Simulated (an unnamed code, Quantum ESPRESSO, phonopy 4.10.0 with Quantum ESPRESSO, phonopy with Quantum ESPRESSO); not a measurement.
# LiSc (Pm-3m): what a setting does to phonons from forces, part 2 of 2

Wanted: convergence of finite-displacement phonons of LiSc (Pm-3m).

Quantum ESPRESSO 7.5; DFT LDA, plane waves, GBRV ultrasoft pseudopotentials (first level; the others are named where they enter).

So far, highest optical zone-centre mode (no LO-TO term) (cm⁻¹): step 5 (from forces to phonons, cutoff 58 Ry) 371; step 7 (cutoff 18 Ry, k-mesh 12×12×12) 383.

The structure was built from a prototype and need not be the compound's stable phase.

## Step 10: Force constants by phonopy, cutoff 27 Ry

Contents of phonons.py:

```python
import numpy as np
import phonopy

ph = phonopy.load('phonopy_disp.yaml', produce_fc=False, is_nac=False)
f = np.load('forces.npy')
ph.forces = f - f.mean(axis=1, keepdims=True)
ph.produce_force_constants()
ph.symmetrize_force_constants()
ph.run_qpoints([[0, 0, 0]])
print('THz', np.round(ph.qpoints.frequencies[0], 3))
ph.set_irreps([0, 0, 0], degeneracy_tolerance=0.05)
ph.show_irreps()
```

Launch:

```console
$ python phonons.py
```

The program printed:

```text
THz [-0.     0.     0.    11.105 11.105 11.105]

-------------------------------
  Irreducible representations
-------------------------------
q-point: [0. 0. 0.]
Point group: m-3m
Point group at q-point: m-3m

Original rotation matrices:

     1         2         3         4         5         6
 --------  --------  --------  --------  --------  --------
  1  0  0  -1  0  0   0 -1  0   0  1  0  -1  0  0   1  0  0
  0  1  0   0 -1  0   1  0  0  -1  0  0   0 -1  0   0  1  0
  0  0  1   0  0 -1   0  0  1   0  0 -1   0  0  1   0  0 -1

     7         8         9        10        11        12
 --------  --------  --------  --------  --------  --------
[...]
13        14        15        16        17        18
 --------  --------  --------  --------  --------  --------
[...]
37        38        39        40        41        42
[...]
43        44        45        46        47        48
[...]
Transformation matrix:

 1.000  0.000  0.000
 0.000  1.000  0.000
 0.000  0.000  1.000

[...]
C4        S4       C4^2       sgh       C2        sgd
[...]
C4^2       sgh       C2        sgd       C3        S6
[...]
C2        sgd       C3        S6        C4        S4
[...]
C3        S6        C2        sgd       C3        S6
[...]
C4        S4        C3        S6        C4        S4
[...]
C3        S6        C2        sgd       C3        S6
 --------  --------  --------  --------  --------  --------
[...]
C2        sgd       C3        S6        C4        S4
 --------  --------  --------  --------  --------  --------
[...]
0  0 -1   0  0  1   0  0 -1   0  0  1   0  0 -1   0  0  1
  0 -1  0   0  1  0  -1  0  0   1  0  0   0  1  0   0 -1  0

Character table:

  1 (  -0.000): T1u
    ( 3,   0.0) ( 3, 180.0) ( 1,   0.0) ( 1, 180.0) ( 1, 180.0) ( 1,   0.0)
    ( 1,   0.0) ( 1, 180.0) ( 1, 180.0) ( 1,   0.0) ( 1, 180.0) ( 1,   0.0)
    ( 1, 180.0) ( 1,   0.0) ( 1, 180.0) ( 1,   0.0) ( 0,   0.0) ( 0,   0.0)
[...]
4 (  11.105): T1u
[...]
( 0,   0.0) ( 0,   0.0) ( 1, 180.0) ( 1,   0.0) ( 0,   0.0) ( 0,   0.0)
    ( 1, 180.0) ( 1,   0.0) ( 0,   0.0) ( 0,   0.0) ( 1,   0.0) ( 1, 180.0)
```

The highest optical mode goes from 370.8 cm⁻¹ in the first run to 370.4 cm⁻¹ in the same cell.

## Step 11: The two compared: Quantum ESPRESSO LDA GBRV ultrasoft 58 (own cell) and Quantum ESPRESSO LDA GBRV ultrasoft 27

Modes are paired by rank here, not by symmetry.

Numbers from this step:

| Property | Result |
| --- | --- |
| root-mean-square difference | 0.33 cm⁻¹ |
| largest difference | 0.33 cm⁻¹ |

Mode numbers are those of the first run; the acoustic modes at Γ are left out. Frequencies side by side, by row:

| q (reciprocal lattice) | mode | Quantum ESPRESSO LDA GBRV ultrasoft 58 (own cell) (cm⁻¹) | Quantum ESPRESSO LDA GBRV ultrasoft 27 (cm⁻¹) |
| --- | --- | --- | --- |
| 0 0 0 | 4 | 370.8 | 370.4 |
| 0 0 0 | 5 | 370.8 | 370.4 |
| 0 0 0 | 6 | 370.8 | 370.4 |

The largest difference on the solved modes is 0.33 cm⁻¹, 0.089 % of the first level's highest frequency.

## Step 12: Forces on displaced atoms, cutoff 36 Ry

Contents of forces.py:

```python
import os
import numpy as np
from ase.io import read, write
from ase.calculators.espresso import Espresso, EspressoProfile
from glob import glob

def calculator(label):
    return Espresso(profile=EspressoProfile(command='mpirun -n 4 pw.x -nk 4', pseudo_dir=os.path.abspath('pseudo')), directory=label,
                    pseudopotentials={'Sc': 'Sc.upf', 'Li': 'Li.upf'}, kpts=(12, 12, 12),
                    input_data=dict(ecutwfc=36.0, ecutrho=216.0, occupations='smearing', smearing='fd', degauss=0.00735, conv_thr=1e-10,
                                    mixing_beta=0.7, electron_maxstep=200, tprnfor=True, tstress=False, disk_io='none'))

forces = []
for name in sorted(glob('POSCAR-*')):
    atoms = read(name, format='vasp')
    atoms.calc = calculator(name.replace('POSCAR', 'disp'))
    forces.append(atoms.get_forces())
    print(name, 'energy', round(atoms.get_potential_energy(), 6), 'eV  largest force', round(float(abs(forces[-1]).max()), 5), 'eV/A', flush=True)
np.save('forces.npy', np.array(forces))
```

Contents of POSCAR:

```
Sc Li
 1.0000000000000000
     3.3971399000000013    0.0000000000000000    0.0000000000000000
     0.0000000000000000    3.3971399000000013    0.0000000000000000
     0.0000000000000000    0.0000000000000000    3.3971399000000013
 Sc  Li 
   1   1
Direct
  0.5000000000000000  0.5000000000000000  0.5000000000000000
  0.0000000000000000  0.0000000000000000  0.0000000000000000
```

Contents of displace.py:

```python
import phonopy
from phonopy.interface.calculator import read_crystal_structure, write_supercells_with_displacements

cell, info = read_crystal_structure('POSCAR', interface_mode='vasp')
ph = phonopy.Phonopy(cell, supercell_matrix=[1, 1, 1], primitive_matrix='P')
ph.generate_displacements(distance=0.02)
write_supercells_with_displacements('vasp', ph.supercell, ph.supercells_with_displacements)
ph.save('phonopy_disp.yaml')
print(len(ph.supercells_with_displacements), 'displaced supercells of', len(ph.supercell), 'atoms')
```

Launch:

```console
$ python displace.py
$ python forces.py
```

The program printed:

```text
POSCAR-001 energy -1477.187345 eV  largest force 0.06075 eV/A
POSCAR-002 energy -1477.187319 eV  largest force 0.06066 eV/A
```

The largest force component is 0.061 eV/Å.

## Step 13: Force constants by phonopy, cutoff 36 Ry

phonons.py is that of step 10.

Launch:

```console
$ python phonons.py
```

The program printed:

```text
THz [-0.    -0.     0.    11.107 11.107 11.107]

-------------------------------
  Irreducible representations
-------------------------------
q-point: [0. 0. 0.]
Point group: m-3m
Point group at q-point: m-3m

Original rotation matrices:

     1         2         3         4         5         6
 --------  --------  --------  --------  --------  --------
  1  0  0  -1  0  0   0 -1  0   0  1  0  -1  0  0   1  0  0
  0  1  0   0 -1  0   1  0  0  -1  0  0   0 -1  0   0  1  0
  0  0  1   0  0 -1   0  0  1   0  0 -1   0  0  1   0  0 -1

     7         8         9        10        11        12
 --------  --------  --------  --------  --------  --------
[...]
13        14        15        16        17        18
 --------  --------  --------  --------  --------  --------
[...]
37        38        39        40        41        42
[...]
43        44        45        46        47        48
[...]
Transformation matrix:

 1.000  0.000  0.000
 0.000  1.000  0.000
 0.000  0.000  1.000

[...]
C4        S4       C4^2       sgh       C2        sgd
[...]
C4^2       sgh       C2        sgd       C3        S6
[...]
C2        sgd       C3        S6        C4        S4
[...]
C3        S6        C2        sgd       C3        S6
[...]
C4        S4        C3        S6        C4        S4
[...]
C3        S6        C2        sgd       C3        S6
 --------  --------  --------  --------  --------  --------
[...]
C2        sgd       C3        S6        C4        S4
 --------  --------  --------  --------  --------  --------
[...]
0  0 -1   0  0  1   0  0 -1   0  0  1   0  0 -1   0  0  1
  0 -1  0   0  1  0  -1  0  0   1  0  0   0  1  0   0 -1  0

Character table:

  1 (  -0.000): T1u
    ( 3,   0.0) ( 3, 180.0) ( 1,   0.0) ( 1, 180.0) ( 1, 180.0) ( 1,   0.0)
    ( 1,   0.0) ( 1, 180.0) ( 1, 180.0) ( 1,   0.0) ( 1, 180.0) ( 1,   0.0)
    ( 1, 180.0) ( 1,   0.0) ( 1, 180.0) ( 1,   0.0) ( 0,   0.0) ( 0,   0.0)
[...]
4 (  11.107): T1u
[...]
( 0,   0.0) ( 0,   0.0) ( 1, 180.0) ( 1,   0.0) ( 0,   0.0) ( 0,   0.0)
    ( 1, 180.0) ( 1,   0.0) ( 0,   0.0) ( 0,   0.0) ( 1,   0.0) ( 1, 180.0)
```

The highest optical mode goes from 370.8 cm⁻¹ in the first run to 370.5 cm⁻¹ in the same cell.

## Step 14: Side by side: Quantum ESPRESSO LDA GBRV ultrasoft 58 (own cell) and Quantum ESPRESSO LDA GBRV ultrasoft 36

Modes are paired by rank here, not by symmetry.

Numbers from this step:

| Quantity | Value |
| --- | --- |
| root-mean-square difference | 0.27 cm⁻¹ |
| largest difference | 0.27 cm⁻¹ |

Mode numbers are those of the first run; the acoustic modes at Γ are left out. Frequencies side by side, by row:

| q (reciprocal lattice) | mode | Quantum ESPRESSO LDA GBRV ultrasoft 58 (own cell) (cm⁻¹) | Quantum ESPRESSO LDA GBRV ultrasoft 36 (cm⁻¹) |
| --- | --- | --- | --- |
| 0 0 0 | 4 | 370.8 | 370.5 |
| 0 0 0 | 5 | 370.8 | 370.5 |
| 0 0 0 | 6 | 370.8 | 370.5 |

The largest difference on the solved modes is 0.27 cm⁻¹, 0.073 % of the first level's highest frequency.

## Step 15: Displaced cells, cutoff 45 Ry

forces.py: that of step 12 with these lines changed.

```diff
@@ -9,3 +9,3 @@
                     pseudopotentials={'Sc': 'Sc.upf', 'Li': 'Li.upf'}, kpts=(12, 12, 12),
-                    input_data=dict(ecutwfc=36.0, ecutrho=216.0, occupations='smearing', smearing='fd', degauss=0.00735, conv_thr=1e-10,
+                    input_data=dict(ecutwfc=45.0, ecutrho=270.0, occupations='smearing', smearing='fd', degauss=0.00735, conv_thr=1e-10,
                                     mixing_beta=0.7, electron_maxstep=200, tprnfor=True, tstress=False, disk_io='none'))
```

POSCAR is that of step 12.

displace.py is that of step 12.

Launch:

```console
$ python displace.py
$ python forces.py
```

The program printed:

```text
POSCAR-001 energy -1477.19416 eV  largest force 0.06082 eV/A
POSCAR-002 energy -1477.194169 eV  largest force 0.06083 eV/A
```

The largest force component is 0.061 eV/Å.

## Step 16: From forces to phonons, cutoff 45 Ry

phonons.py is that of step 13.

Launch:

```console
$ python phonons.py
```

The program printed:

```text
THz [-0.    -0.    -0.    11.118 11.118 11.118]

-------------------------------
  Irreducible representations
-------------------------------
q-point: [0. 0. 0.]
Point group: m-3m
Point group at q-point: m-3m

Original rotation matrices:

     1         2         3         4         5         6
 --------  --------  --------  --------  --------  --------
  1  0  0  -1  0  0   0 -1  0   0  1  0  -1  0  0   1  0  0
  0  1  0   0 -1  0   1  0  0  -1  0  0   0 -1  0   0  1  0
  0  0  1   0  0 -1   0  0  1   0  0 -1   0  0  1   0  0 -1

     7         8         9        10        11        12
 --------  --------  --------  --------  --------  --------
[...]
13        14        15        16        17        18
 --------  --------  --------  --------  --------  --------
[...]
37        38        39        40        41        42
[...]
43        44        45        46        47        48
[...]
Transformation matrix:

 1.000  0.000  0.000
 0.000  1.000  0.000
 0.000  0.000  1.000

[...]
C4        S4       C4^2       sgh       C2        sgd
[...]
C4^2       sgh       C2        sgd       C3        S6
[...]
C2        sgd       C3        S6        C4        S4
[...]
C3        S6        C2        sgd       C3        S6
[...]
C4        S4        C3        S6        C4        S4
[...]
C3        S6        C2        sgd       C3        S6
 --------  --------  --------  --------  --------  --------
[...]
C2        sgd       C3        S6        C4        S4
 --------  --------  --------  --------  --------  --------
[...]
0  0 -1   0  0  1   0  0 -1   0  0  1   0  0 -1   0  0  1
  0 -1  0   0  1  0  -1  0  0   1  0  0   0  1  0   0 -1  0

Character table:

  1 (  -0.000): T1u
    ( 3,   0.0) ( 3, 180.0) ( 1,   0.0) ( 1, 180.0) ( 1, 180.0) ( 1,   0.0)
    ( 1,   0.0) ( 1, 180.0) ( 1, 180.0) ( 1,   0.0) ( 1, 180.0) ( 1,   0.0)
    ( 1, 180.0) ( 1,   0.0) ( 1, 180.0) ( 1,   0.0) ( 0,   0.0) ( 0,   0.0)
[...]
4 (  11.118): T1u
[...]
( 0,   0.0) ( 0,   0.0) ( 1, 180.0) ( 1,   0.0) ( 0,   0.0) ( 0,   0.0)
    ( 1, 180.0) ( 1,   0.0) ( 0,   0.0) ( 0,   0.0) ( 1,   0.0) ( 1, 180.0)
```

The highest optical mode goes from 370.8 cm⁻¹ in the first run to 370.9 cm⁻¹ in the same cell.

## Step 17: The two compared: Quantum ESPRESSO LDA GBRV ultrasoft 58 (own cell) and Quantum ESPRESSO LDA GBRV ultrasoft 45

Modes are paired by rank here, not by symmetry.

Worked out from the results:

```yaml
root_mean_square_difference: 0.1 cm⁻¹
largest_difference: 0.1 cm⁻¹
```

Mode numbers are those of the first run; the acoustic modes at Γ are left out. Frequencies side by side, by row:

| q (reciprocal lattice) | mode | Quantum ESPRESSO LDA GBRV ultrasoft 58 (own cell) (cm⁻¹) | Quantum ESPRESSO LDA GBRV ultrasoft 45 (cm⁻¹) |
| --- | --- | --- | --- |
| 0 0 0 | 4 | 370.8 | 370.9 |
| 0 0 0 | 5 | 370.8 | 370.9 |
| 0 0 0 | 6 | 370.8 | 370.9 |

The largest difference on the solved modes is 0.10 cm⁻¹, 0.027 % of the first level's highest frequency.

## Step 18: The ladder

Results are set side by side.

Optical modes at the zone centre, no LO-TO term. Levels:

| level | volume (Å³/atom) | highest (cm⁻¹) | median (cm⁻¹) | lowest optical (cm⁻¹) | imaginary modes |
| --- | --- | --- | --- | --- | --- |
| Quantum ESPRESSO LDA GBRV ultrasoft 58 (own cell) | 19.6 | 370.8 | 370.8 | 370.8 | 0 |
| Quantum ESPRESSO LDA GBRV ultrasoft 18 | 19.6 | 383.2 | 383.2 | 383.2 | 0 |
| Quantum ESPRESSO LDA GBRV ultrasoft 27 | 19.6 | 370.4 | 370.4 | 370.4 | 0 |
| Quantum ESPRESSO LDA GBRV ultrasoft 36 | 19.6 | 370.5 | 370.5 | 370.5 | 0 |
| Quantum ESPRESSO LDA GBRV ultrasoft 45 | 19.6 | 370.9 | 370.9 | 370.9 | 0 |

The highest mode spans 370.4 to 383.2 cm⁻¹ over the rows.

## Step 19: Results

```json
{
 "space group after relaxation": "Pm-3m",
 "highest and lowest optical mode, Quantum ESPRESSO LDA GBRV ultrasoft 58 (own cell)": "371 and 371 cm⁻¹",
 "highest and lowest optical mode, Quantum ESPRESSO LDA GBRV ultrasoft 18": "383 and 383 cm⁻¹",
 "highest and lowest optical mode, Quantum ESPRESSO LDA GBRV ultrasoft 27": "370 and 370 cm⁻¹",
 "highest and lowest optical mode, Quantum ESPRESSO LDA GBRV ultrasoft 36": "370 and 370 cm⁻¹",
 "highest and lowest optical mode, Quantum ESPRESSO LDA GBRV ultrasoft 45": "371 and 371 cm⁻¹",
 "highest optical zone-centre mode (no LO-TO term) (first level)": "370.8 cm⁻¹"
}
```

What this shows: Of the settings tried, Quantum ESPRESSO LDA GBRV ultrasoft 27, Quantum ESPRESSO LDA GBRV ultrasoft 36 and Quantum ESPRESSO LDA GBRV ultrasoft 45 hold all modes within 4 cm⁻¹ of the first run, whose highest mode lies at 371 cm⁻¹. With Quantum ESPRESSO LDA the optical modes of LiSc at the zone centre lie at 371 cm⁻¹, so it is stable at Γ. No row of the table has an imaginary mode at the zone centre; other wavevectors were not solved. Against the first run, Quantum ESPRESSO LDA GBRV ultrasoft 45 comes nearest (0.1 cm⁻¹ at most) and Quantum ESPRESSO LDA GBRV ultrasoft 18 is farthest (12.4 cm⁻¹). The first run is the reference of this series, not a converged limit; all members share its relaxed cell. These are harmonic frequencies at zero temperature: anharmonic shifts and linewidths and thermal expansion are left out. In a metal the frequencies hang on the k mesh and the smearing, most of all near Kohn anomalies. The unnamed code's run uses PAW files made for PBE under another functional. The structure is a hypothetical one, built on a prototype.

[Host names and launcher messages were left out of these logs when they were recorded.]

[Logs are printed without paths, hosts, clocks, repeated set-up lines and the standing remarks that a program may print on its own settings, such as how far it seeks lower states.]

[Hosts, paths, dates, database ids (printed as entryN), source tags and the programs' standing remarks are cut or masked in the printed files.]
